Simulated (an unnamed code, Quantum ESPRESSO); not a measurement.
# blue phosphorene, 3×3 cell, one P replaced by O: simulated STM images, part 3 of 5

Wanted: constant-height and constant-current maps of blue phosphorene, 3×3 cell, one P replaced by O.

Quantum ESPRESSO 7.5; plane-wave DFT, LDA, GBRV ultrasoft pseudopotentials; geometry and cross-check by the unnamed code with PAW datasets.

So far. Step 2 (Geometry from the unnamed code): The relaxation lowers the energy by 59 meV an atom. Step 4 (Electrostatic potential): The vacuum is flat to 0.9 meV/Å, so its level is well defined. Inside the slab the curve depends on the local part of the pseudopotentials; only the vacuum level has a meaning of its own.

## 5. Non-self-consistent run on a denser mesh

An energy window needs more k-points and empty bands than the ground state, and tightly converged tails in the vacuum.

File nscf.in:

```
&control
  prefix = 'nscf'
  outdir = './out'
  pseudo_dir = './pseudo'
  calculation = 'nscf'
/
&system
  ibrav = 0
  nat = 18
  ntyp = 2
  ecutwfc = 40
  ecutrho = 200
  occupations = 'smearing'
  smearing = 'gaussian'
  degauss = 0.01
  nbnd = 62
  nspin = 2
  starting_magnetization(2) = 0.17
/
&electrons
  conv_thr = 1e-09
  mixing_beta = 0.4
  electron_maxstep = 120
  mixing_mode = 'local-TF'
  diago_full_acc = .true.
/
ATOMIC_SPECIES
  P   30.9738  p_lda_v1.5.uspp.F.UPF
  O   15.9990  o_lda_v1.2.uspp.F.UPF
CELL_PARAMETERS angstrom
  9.83999999997756 0.00000000000000 0.00000000000000
  -4.91999999998878 8.52168997321944 0.00000000000000
  0.00000000000000 0.00000000000000 16.24000000000000
ATOMIC_POSITIONS crystal
  P   0.220445688849 0.112887644485 0.459545929820
  P   0.220445688849 0.440891377697 0.459545929820
  P   0.226653114512 0.779993223923 0.467083726453
  P   0.553340109411 0.106680218821 0.467083726453
  P   0.557033378769 0.445183356051 0.464268542629
  P   0.553340109411 0.779993223923 0.467083726453
  P   0.892441955636 0.112887644485 0.459545929820
  P   0.888149977282 0.445183356051 0.464268542629
  P   0.888149977282 0.776299954564 0.464268542629
  O   0.111111111111 0.222222222222 0.499259043511
  P   0.110606128453 0.547477268866 0.540017643276
  P   0.110606128453 0.896462192920 0.540017643276
  P   0.436871140414 0.222727204881 0.540017643276
  P   0.436871140414 0.547477268866 0.540017643276
  P   0.444444444444 0.888888888889 0.546140046852
  P   0.785856064467 0.222727204881 0.540017643276
  P   0.777777777778 0.555555555556 0.541800453280
  P   0.785856064467 0.896462192920 0.540017643276
K_POINTS automatic
  5 5 1 0 0 0
```

Started as:

```console
$ cp -r out/scf.save out/nscf.save
$ cp out/scf.xml out/nscf.xml
$ OMP_NUM_THREADS=1 mpirun -n 4 pw.x -nk 1 -in nscf.in > nscf.out
```

Log:

```text
[banner, memory and clock lines left out]
Program PWSCF v.7.5 starts
[citation notice left out]

[...]
Message from routine setup:
[...]
bravais-lattice index     =            0
     lattice parameter (alat)  =      18.5949  a.u.
     unit-cell volume          =    9189.7449 (a.u.)^3
     number of atoms/cell      =           18
     number of atomic types    =            2
     number of electrons       =        91.00
     number of Kohn-Sham states=           62
     kinetic-energy cutoff     =      40.0000  Ry
     charge density cutoff     =     200.0000  Ry
     Exchange-correlation= SLA  PZ   NOGX NOGC
                           (   1   1   0   0   0   0   0)

[...]
PseudoPot. # 1 for P  read from file:
     ./pseudo/p_lda_v1.5.uspp.F.UPF
     Pseudo is Ultrasoft + core correction, Zval =  5.0
     Generated by new atomic code, or converted to UPF format
     Using radial grid of  903 points,  6 beta functions with:
                l(1) =   0
                l(2) =   0
                l(3) =   1
                l(4) =   1
                l(5) =   2
                l(6) =   2
     Q(r) pseudized with  8 coefficients,  rinner =    1.300   1.300   1.300
                                                       1.300   1.300

     PseudoPot. # 2 for O  read from file:
     ./pseudo/o_lda_v1.2.uspp.F.UPF
     Pseudo is Ultrasoft + core correction, Zval =  6.0
     Generated by new atomic code, or converted to UPF format
     Using radial grid of  737 points,  5 beta functions with:
                l(1) =   0
                l(2) =   0
                l(3) =   1
                l(4) =   1
                l(5) =   2
     Q(r) pseudized with  8 coefficients,  rinner =    0.900   0.900   0.900
                                                       0.900   0.900

     atomic species   valence    mass     pseudopotential
     P                 5.00    30.97380     P ( 1.00)
     O                 6.00    15.99900     O ( 1.00)

     Starting magnetic structure
     atomic species   magnetization
     P               0.000
     O               0.170

      6 Sym. Ops. (no inversion) found ( 4 have fractional translation)

[...]
number of k points=     5  Gaussian smearing, width (Ry)=  0.0100
[...]
Dense  grid:   438871 G-vectors     FFT dimensions: (  90,  90, 144)

     Smooth grid:   314151 G-vectors     FFT dimensions: (  75,  75, 125)

     Generating pointlists ...
     new r_m :   0.0827 (alat units)  1.5371 (a.u.) for type    1
     new r_m :   0.0827 (alat units)  1.5371 (a.u.) for type    2

     The potential is recalculated from file :
     ./out/nscf.save/charge-density

     negative rho (up, down):  7.207E-04 7.207E-04
     Starting wfcs are   72 randomized atomic wfcs

     Band Structure Calculation
     Davidson diagonalization with overlap
     c_bands:  2 eigenvalues not converged
     c_bands:  3 eigenvalues not converged
     c_bands:  3 eigenvalues not converged
     c_bands:  3 eigenvalues not converged
     c_bands:  6 eigenvalues not converged
     c_bands:  2 eigenvalues not converged
     c_bands:  3 eigenvalues not converged
     c_bands:  3 eigenvalues not converged
     c_bands:  3 eigenvalues not converged
     c_bands:  6 eigenvalues not converged

     ethr =  1.10E-12,  avg # of iterations =120.0

     End of band structure calculation

 ------ SPIN UP ------------

          k = 0.0000 0.0000 0.0000 ( 39331 PWs)   bands (ev):

   -22.4084 -17.0865 -15.7527 -15.7527 -15.6730 -15.5000 -15.5000 -14.1295
   -13.0282 -13.0282 -12.8446 -11.2636 -10.8318 -10.8318 -10.3352 -10.3187
   -10.3187  -9.7361  -8.9258  -8.9258  -7.9597  -7.5155  -7.5155  -7.3935
    -7.2869  -7.2869  -6.6256  -6.6256  -5.7625  -5.2500  -5.1717  -5.1717
    -5.0814  -4.9345  -4.9345  -4.9172  -4.0369  -3.7907  -3.7907  -3.7530
    -3.6200  -3.6200  -3.6072  -3.4857  -3.4857  -3.0713  -1.4310  -1.4310
    -1.3695  -1.3695  -1.2766  -1.0680  -1.0680  -0.3069   0.1500   0.1500
     0.4350   0.7304   0.7304   0.8066   1.0538   1.0538

          k = 0.0000 0.2309 0.0000 ( 39255 PWs)   bands (ev):

   -22.4084 -17.0396 -16.1213 -15.9119 -15.6770 -15.2204 -15.0078 -14.2592
   -13.5432 -12.8847 -12.4087 -11.7153 -11.1474 -11.0721 -10.3665 -10.1257
    -9.7724  -9.6443  -8.8016  -8.7333  -7.8987  -7.5223  -7.4893  -7.2905
    -7.1603  -7.0766  -6.7262  -6.6066  -5.9329  -5.6119  -5.5128  -5.5065
    -5.3468  -4.9837  -4.8902  -4.5458  -4.3515  -4.1872  -3.9113  -3.9058
    -3.7452  -3.6677  -3.5404  -3.3778  -3.3420  -2.8039  -1.3643  -1.1497
    -1.0708  -0.9521  -0.9429  -0.8953  -0.8477  -0.1897   0.0621   0.2656
     0.4828   0.7188   0.7601   0.9381   1.2475   1.2825

[...]
the Fermi energy is    -2.3247 ev
     (compare with:    -2.4174 eV, computed in scf)

[...]
```

This step gave:

```
Fermi energy : -2.325 eV
```

## 6. Image for the window -1 to 0 eV

plot_num = 10 sums |ψ|² between emin and emax. In the Tersoff-Hamann picture the current is taken as proportional to this sum, best at low bias; filled states show at negative sample bias.

File ildos0.in:

```
&inputpp
  prefix = 'nscf'
  outdir = './out'
  filplot = 'ildos0.dat'
  plot_num = 10
  emin = -3.3247
  emax = -2.3247
/
```

Started as:

```console
$ OMP_NUM_THREADS=1 mpirun -n 4 pp.x -in ildos0.in > ildos0.out
```

Log:

```text
[banner, memory and clock lines left out]
Program POST-PROC v.7.5 starts

          URL

     ./out/nscf.save/

     IMPORTANT: XC functional enforced from input :
     Exchange-correlation= PZ
                           (   1   1   0   0   0   0   0)
     Any further DFT definition will be discarded
     Please, verify this is what you really want

     negative rho (up, down):  7.207E-04 7.207E-04

     Calling punch_plot, plot_num =  10
     Writing data to file  ildos0.dat
     Message from routine chdens:
     namelist plot not found or invalid, exiting
```

Read from the output:

- corrugation, -1 to 0 eV, current set at 3.5 Å: 0.9878 Å
- decay constant κ of the states from -1 to 0 eV (the density falls as exp(−2κz)): 1.357 Å⁻¹

Window -1 to 0 eV. Planar mean of the window's density against height over the top atom:

```tsv
height over the top atom (Å)	planar mean of the window's density (e/Å³)
1.50	6.1e-4
1.70	3.8e-4
1.90	2.3e-4
2.10	1.4e-4
2.30	8.3e-5
2.50	4.9e-5
2.70	2.9e-5
2.90	1.7e-5
3.10	9.9e-6
3.30	5.7e-6
3.50	3.3e-6
3.70	1.9e-6
3.90	1.1e-6
4.10	6.4e-7
4.30	3.7e-7
4.50	2.1e-7
4.70	1.2e-7
4.90	6.6e-8
```

Density over a1 and a2. Window -1 to 0 eV about the Fermi level; constant height, 2.5 Å over the top atom.

Values in units of 1e-4 e/Å³, 12 rows by 16 columns, each cell a mean:
```
0.6 0.8 1.0 0.8 0.6 0.5 0.6 0.8 0.7 0.6 0.5 0.7 0.9 0.9 0.7 0.5
0.8 1.0 0.9 0.6 0.5 0.6 0.8 0.8 0.6 0.5 0.6 0.9 1.0 0.8 0.5 0.5
0.5 0.6 0.5 0.4 0.4 0.6 0.6 0.5 0.4 0.4 0.5 0.6 0.5 0.4 0.3 0.4
0.3 0.4 0.5 0.5 0.5 0.5 0.5 0.5 0.5 0.4 0.3 0.2 0.1 0.1 0.1 0.2
0.4 0.7 0.9 0.8 0.6 0.6 0.8 0.9 0.8 0.4 0.2 0.1 0.1 0.1 0.1 0.2
0.7 1.0 1.0 0.7 0.5 0.7 1.0 1.0 0.6 0.3 0.1 0.1 0.1 0.1 0.1 0.3
0.7 0.7 0.5 0.3 0.4 0.6 0.7 0.6 0.4 0.2 0.1 0.1 0.1 0.1 0.3 0.5
0.4 0.3 0.2 0.2 0.2 0.4 0.5 0.5 0.5 0.3 0.2 0.2 0.3 0.5 0.5 0.5
0.2 0.1 0.1 0.1 0.2 0.4 0.8 0.9 0.8 0.4 0.3 0.5 0.8 0.9 0.7 0.4
0.1 0.1 0.1 0.2 0.3 0.7 1.0 1.0 0.7 0.4 0.5 0.8 1.1 0.9 0.5 0.2
0.2 0.2 0.2 0.3 0.4 0.7 0.8 0.6 0.4 0.4 0.5 0.7 0.7 0.5 0.3 0.2
0.3 0.4 0.5 0.6 0.5 0.5 0.5 0.5 0.5 0.5 0.5 0.6 0.6 0.6 0.5 0.3
```
Columns: a1 from 0 to 0.978; rows upwards: a2 from 0 to 0.978.

Density over a1 and a2. Window -1 to 0 eV about the Fermi level; constant height, 3.5 Å over the top atom.

Ten even steps from '_' (0.25 × 1e-6 e/Å³) to '@' (5.66 × 1e-6 e/Å³), each cell a mean:
```
++++**##%%%%%%%%########%%%%@@@@%%%%########%%%%%%%%##**++++
**##%%@@@@@@%%%%######%%@@@@@@@@%%%%######%%@@@@@@@@##**++**
##%%@@@@@@%%%%######%%@@@@@@@@@@########%%%%@@@@@@%%##**++**
**##%%%%%%##******##%%@@@@@@%%####****####%%%%%%##**++++++**
++****##**********##%%%%%%%%####**************++++==------==
====++++**++******##########******++++++++====--::::::::----
--==++++**######################****++==--::..............::
--==**####%%%%%%########%%%%%%####**==--::....________....::
==++##%%@@@@%%%%######%%@@@@@@%%##++--::..______________..::
++##@@@@@@@@%%##****##%%@@@@@@%%**==::..______________..::--
**%%@@@@%%##********##%%@@@@%%**++--....____________....--++
####%%##**++====++++**##%%##**++--::....__________..::--==**
****++====--------==++******++++----::....__......::--==++**
++==--::::::::::::--==++**++**++====::::....::::====++**++++
--::....______..::::==++**####**++==--------==++**####**++==
::..__________..::--==**##%%%%%%**++======++**##%%%%##**==--
..____..______..::--++##@@@@@@%%##**++++**##%%@@@@@@##++--::
____________..::--++**%%@@@@@@%%****++**##%%@@@@@@##++==::..
__________..::--==**##%%@@%%%%##**++****%%%%@@%%##**++--::..
........::::--==++**##%%%%%%##********##%%%%%%##**++==--::::
::::::::--==++******########********##########****++++==--::
----==++****######################################****++==--
```
Columns: a1 from 0 to 0.978; rows upwards: a2 from 0 to 0.978.

Tip height over the top atom over a1 and a2. Window -1 to 0 eV about the Fermi level; constant current, set by the mean density at 3.5 Å.

Values in Å, 12 rows by 16 columns, each cell a mean:
```
3.53 3.61 3.66 3.64 3.60 3.61 3.64 3.67 3.65 3.62 3.60 3.63 3.66 3.64 3.58 3.50
3.60 3.66 3.66 3.60 3.58 3.63 3.67 3.68 3.63 3.58 3.60 3.65 3.66 3.61 3.53 3.52
3.51 3.56 3.55 3.54 3.57 3.62 3.64 3.61 3.56 3.53 3.55 3.55 3.49 3.39 3.33 3.41
3.36 3.48 3.55 3.58 3.60 3.60 3.60 3.60 3.57 3.51 3.41 3.27 3.07 2.95 2.99 3.18
3.43 3.59 3.66 3.64 3.60 3.60 3.64 3.66 3.61 3.45 3.19 2.87 2.80 2.79 2.84 3.13
3.58 3.66 3.66 3.58 3.54 3.60 3.67 3.66 3.55 3.31 2.94 2.79 2.82 2.80 3.00 3.35
3.58 3.56 3.47 3.37 3.42 3.53 3.59 3.56 3.44 3.22 2.94 2.82 2.87 3.06 3.31 3.50
3.42 3.29 3.15 3.13 3.26 3.42 3.51 3.54 3.49 3.35 3.20 3.17 3.31 3.46 3.53 3.51
3.15 2.98 2.92 3.00 3.20 3.44 3.59 3.64 3.60 3.49 3.42 3.50 3.61 3.63 3.57 3.40
2.99 2.88 2.92 3.08 3.34 3.55 3.67 3.67 3.60 3.52 3.55 3.64 3.68 3.62 3.46 3.21
3.05 3.05 3.15 3.30 3.47 3.60 3.63 3.61 3.55 3.54 3.59 3.63 3.61 3.51 3.35 3.17
3.30 3.37 3.47 3.54 3.57 3.60 3.60 3.60 3.59 3.60 3.60 3.59 3.58 3.54 3.46 3.36
```
Columns: a1 from 0 to 0.978; rows upwards: a2 from 0 to 0.978.

Density of the states in the window in the ca plane at fractional y = 0.222, with atoms of O and P within 0.2 Å of it.

Ten steps, logarithmic in the rise over the least value, from '0' (0.00 Å⁻³) to '9' (0.15 Å⁻³), each cell a mean:
```
00000000000000000124555432100000000000000000
00000000000000000113455432110000000000000000
00000000000000000111234443211000000000000000
00000000000000000111122334431000000000000000
00000000000000000001233345531000000000000000
00000000000000000000233335431000000000000000
00000000000000000000133223321000000000000000
00000000000000000012333211110000000000000000
00000000000000000123454310000000000000000000
00000000000000000123454310000000000000000000
00000000000000000012343211110000000000000000
00000000000000000000133223321000000000000000
00000000000000000000133335431000000000000000
00000000000000000001233345531000000000000000
00000000000000000111122235431000000000000000
00000000000000000111133443321000000000000000
00000000000000000112455432110000000000000000
00000000000000000124555432100000000000000000
00000000000000000123444321100000000000000000
00000000000000000011355311000000000000000000
00000000000000000002698400000000000000000000
00000000000000000002798400000000000000000000
00000000000000000001366311000000000000000000
00000000000000000123333321100000000000000000
```
Columns run along c (16.2 Å), rows up along a (9.8 Å). Atoms in or near the plane, at fractional coordinates: O at (0.50, 0.11), P at (0.54, 0.44), P at (0.54, 0.79).

Shared out to the nearest atoms, the density of the states in the window has 92 % on P; its largest share on one atom is 12 % (P1), and it takes 12 of the 18 atoms to pass 80 %.

## 7. Image for the window 0 to 1 eV

File ildos1.in:

```
&inputpp
  prefix = 'nscf'
  outdir = './out'
  filplot = 'ildos1.dat'
  plot_num = 10
  emin = -2.3247
  emax = -1.3247
/
```

Started as:

```console
$ OMP_NUM_THREADS=1 mpirun -n 4 pp.x -in ildos1.in > ildos1.out
```

Numbers from this step:

| Property | Result |
| --- | --- |
| corrugation, 0 to 1 eV, current set at 2.5 Å | 0.8009 Å |
| corrugation, 0 to 1 eV, current set at 3.5 Å | 0.7152 Å |
| decay constant κ of the states from 0 to 1 eV (the density falls as exp(−2κz)) | 1.243 Å⁻¹ |

Window 0 to 1 eV. Planar mean of the window's density against height over the top atom:

```tsv
height over the top atom (Å)	planar mean of the window's density (e/Å³)
1.50	5.5e-4
1.70	3.6e-4
1.90	2.3e-4
2.10	1.5e-4
2.30	9.3e-5
2.50	5.8e-5
2.70	3.6e-5
2.90	2.2e-5
3.10	1.3e-5
3.30	8.1e-6
3.50	4.9e-6
3.70	3.0e-6
3.90	1.8e-6
4.10	1.1e-6
4.30	6.6e-7
4.50	4.0e-7
4.70	2.4e-7
4.90	1.4e-7
```

Density over a1 and a2. Window 0 to 1 eV about the Fermi level; constant height, 2.5 Å over the top atom.

Values in units of 1e-5 e/Å³, 12 rows by 16 columns, each cell a mean:
```
7.9 8.4 8.6 8.6 8.1 7.0 5.4 4.1 4.5 6.1 7.7 8.6 8.8 8.7 8.2 7.8
8.2 8.2 7.3 6.0 5.1 4.5 4.1 3.9 4.2 4.8 5.8 7.1 8.1 8.3 7.8 7.7
6.1 5.8 4.7 4.0 4.1 4.9 5.3 4.7 3.9 3.9 4.8 5.8 6.0 5.5 5.2 5.6
4.9 4.9 4.7 5.3 6.6 7.7 7.3 5.9 4.8 4.6 4.8 4.6 3.9 3.2 3.5 4.3
5.3 6.4 7.4 8.2 8.9 9.0 8.5 7.6 6.4 5.4 4.4 3.2 2.3 2.2 3.1 4.2
7.2 8.6 8.6 7.7 7.4 8.0 8.9 8.6 6.8 4.8 3.2 2.3 1.9 2.3 3.5 5.2
8.4 7.7 5.7 4.4 4.9 6.8 8.5 8.2 6.3 4.3 3.3 2.9 3.0 3.7 5.2 7.2
6.5 4.3 2.7 2.5 3.9 6.2 8.0 8.1 6.6 5.1 4.4 4.4 4.9 6.2 7.7 8.0
3.4 2.1 1.7 2.1 3.7 6.3 8.5 8.6 6.9 5.4 4.9 5.6 7.3 8.6 8.1 5.8
1.9 1.6 1.7 2.3 4.2 7.0 8.8 7.9 5.7 4.4 4.9 6.8 8.6 8.1 5.6 3.2
2.4 2.4 2.7 3.7 5.9 8.3 8.4 6.3 4.2 4.0 5.8 8.2 8.5 6.5 4.1 2.9
4.9 5.1 5.7 6.9 8.5 8.9 7.4 5.0 4.0 5.3 7.6 9.0 8.4 6.9 5.6 5.1
```
Columns: a1 from 0 to 0.978; rows upwards: a2 from 0 to 0.978.

Tip height over the top atom over a1 and a2. Window 0 to 1 eV about the Fermi level; constant current, set by the mean density at 2.5 Å.

Ten even steps from '0' (1.89 Å) to '9' (2.68 Å), each cell a mean:
```
899999999998765567899999999998
999999998877655667889999999999
999998877665555566778899999999
898877655555655555667888888888
787765545567766544567777777777
776655556788876555667776655566
666666778999887666666665444456
677778899999988777666544333456
778899999999999887665432223456
789999999999999987654321123466
899999888899999876543222234567
999987667789999876543333345688
998765446789999876555555567899
886532235689999877666666778999
764211235689999887666677899998
532000135689999987666788999987
310000135789999877667789999865
100000236789998766567899998643
111111346899998655568999986532
322334568999987545678999876533
555566789999876555789999887655
777788999999876567899999988777
```
Columns: a1 from 0 to 0.978; rows upwards: a2 from 0 to 0.978.

Density over a1 and a2. Window 0 to 1 eV about the Fermi level; constant height, 3.5 Å over the top atom.

Ten even steps from '0' (1.28 × 1e-6 e/Å³) to '9' (7.59 × 1e-6 e/Å³), each cell a mean:
```
777888998876543445678899888777
889888887655333345677888998989
888877765443333344567778888888
777666444434333344456667777777
666544444444444444445666555555
445444444566654444444444433344
444445567777775544444332222233
445567788998877655443221111223
456678899999887665432110001123
678888888889888765421000001234
788888777888988765321000012356
888876656678898754321111123467
886654334667888754322122345678
764433334477988755433334557888
543110124477898765444455688887
431000024467998765444467888865
201211024578888665445668888744
001110134678987654445688886533
000002346788886543457789876332
211233467889875444467898865333
444345678898764434578998866534
555677889987654344678988886755
```
Columns: a1 from 0 to 0.978; rows upwards: a2 from 0 to 0.978.

Tip height over the top atom over a1 and a2. Window 0 to 1 eV about the Fermi level; constant current, set by the mean density at 3.5 Å.

Ten even steps from '0' (3.00 Å) to '9' (3.66 Å), each cell a mean:
```
889999999987765567899999999989
999999998876555567789999999999
999998877665555566778899999999
888877666655555556677888888888
777766666666666666667777777777
666666667777776666666666655566
566667778898887766666554333445
567778899999988877655432222345
678899999999999887654210012345
789999999999999976543100012356
899999988899999876532100123567
999987777789999876532222345678
998765556789999876543334567899
886543445789999876654455678999
765422345689999877655667889998
642201245689999887666688999987
420001245789999877667889999875
210001346789998866667899998754
221223457899998766678899987643
433445678999987666679999987644
665567889999886666789999887665
777888999999776566889999988777
```
Columns: a1 from 0 to 0.978; rows upwards: a2 from 0 to 0.978.

(Continued in part 4 of 5.)

[Logs are printed without paths, hosts, clocks, repeated set-up lines and the standing remarks that a program may print on its own settings, such as how far it seeks lower states.]

[Hosts, paths, dates, database ids (printed as entryN), source tags and the programs' standing remarks are cut or masked in the printed files.]

[Maps of the electrostatic potential energy from the unnamed code leave out the sawtooth potential of an applied field or a dipole correction, so their vacuum need not be flat; planar profiles and work functions include it.]
